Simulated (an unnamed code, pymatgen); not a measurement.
# Indexing a powder pattern

Radiation: Co Kα (mean) X-rays, λ = 1.79026 Å. One phase. Its formula is MoGeS3.96. Its calculated density is 3.86 g/cm³.

Simulated with pymatgen: kinematic powder X-ray diffraction, neutral independent atoms without anomalous dispersion, Lorentz-polarisation factor of an unpolarised beam without monochromator; isotropic B of 0.37 Å² (Mo), 0.38 Å² (Ge) and 0.61 Å² (S). Listed are lines of intensity 0.1 or more between 10° and 60°.

| 2θ (°) | d (Å) | I |
| --- | --- | --- |
| 18.035 | 5.7111 | 1.4 |
| 23.697 | 4.3595 | 100.0 |
| 31.138 | 3.3351 | 0.5 |
| 35.173 | 2.9626 | 4.8 |
| 36.216 | 2.8800 | 5.5 |
| 36.537 | 2.8555 | 19.2 |
| 44.614 | 2.3583 | 36.7 |
| 48.492 | 2.1798 | 0.4 |
| 48.746 | 2.1691 | 0.2 |
| 51.131 | 2.0742 | 23.5 |
| 51.619 | 2.0560 | 23.0 |
| 58.044 | 1.8451 | 2.6 |
| 58.981 | 1.8183 | 17.8 |

**Task.** Index the lines, give the cell and say what the absences tell of the space group.

A cell with tetragonal axes accounts for every line: 1/d² = (h² + k²)/a² + l²/c². Least squares over the listed lines gives 1/a² = 0.044952 and 1/c² = 0.007665 Å⁻².

```
2θ (°)  1/d² obs  hkl  1/d² calc
18.035   0.03066  002    0.03066
23.697   0.05262  101    0.05262
31.138   0.08991  110    0.08990
35.173   0.11394  103    0.11394
36.216   0.12056  112    0.12056
36.537   0.12264  004    0.12264
44.614   0.17981  200    0.17981
48.492   0.21047  202    0.21047
48.746   0.21254  114    0.21254
51.131   0.23242  211    0.23242
51.619   0.23657  105    0.23657
58.044   0.29375  213    0.29374
58.981   0.30245  204    0.30245
```

Cell: a = 4.7166 Å, c = 11.4221 Å; volume 254.1 Å³.

All indices obey h+k+l=2n, so the lattice is body-centred (I). The space group sets no further condition on zones or rows. Absences alone leave I4, I-4, I4/m, I422, I4mm, I-4m2, I-42m and I4/mmm; intensities must choose among them.

Z = ρV/(1.6605 M) = 3.86 × 254.1/(1.6605 × 295.56) = 2.00, so Z = 2.

The pattern was computed from this structure, MoGeS₃.₉₆, I-4m2 (no. 119):

```csv
site,atom,x,y,z,occupancy
2a,Mo,0,0,0,1
2c,Ge,0,1/2,1/4,1
4e,S,0,0,0.2042,0.98
4f,S,0,1/2,0.0431,1
```

A made-up structure: cell and coordinates come from a PBEsol relaxation of a made-up starting structure. For this simulation it was changed by hand, without relaxation: 0.02 of the S site 3 is left empty.

What the underlying runs cost (GeMoS4), all on 4 threads of Arm Neoverse V1, shared host:

| program | run | level | atoms | k-mesh | cutoff | wall time |
| --- | --- | --- | --- | --- | --- | --- |
| pymatgen | X-ray powder pattern | – | – | – | – | 1.6 s |
| unnamed code | cell relaxation | PBEsol | 6 | 8×8×8 | 420 eV | 49 s |

[Logs are printed without paths, hosts, clocks, repeated set-up lines and the standing remarks that a program may print on its own settings, such as how far it seeks lower states.]

[A formula made up here can match a known compound.]
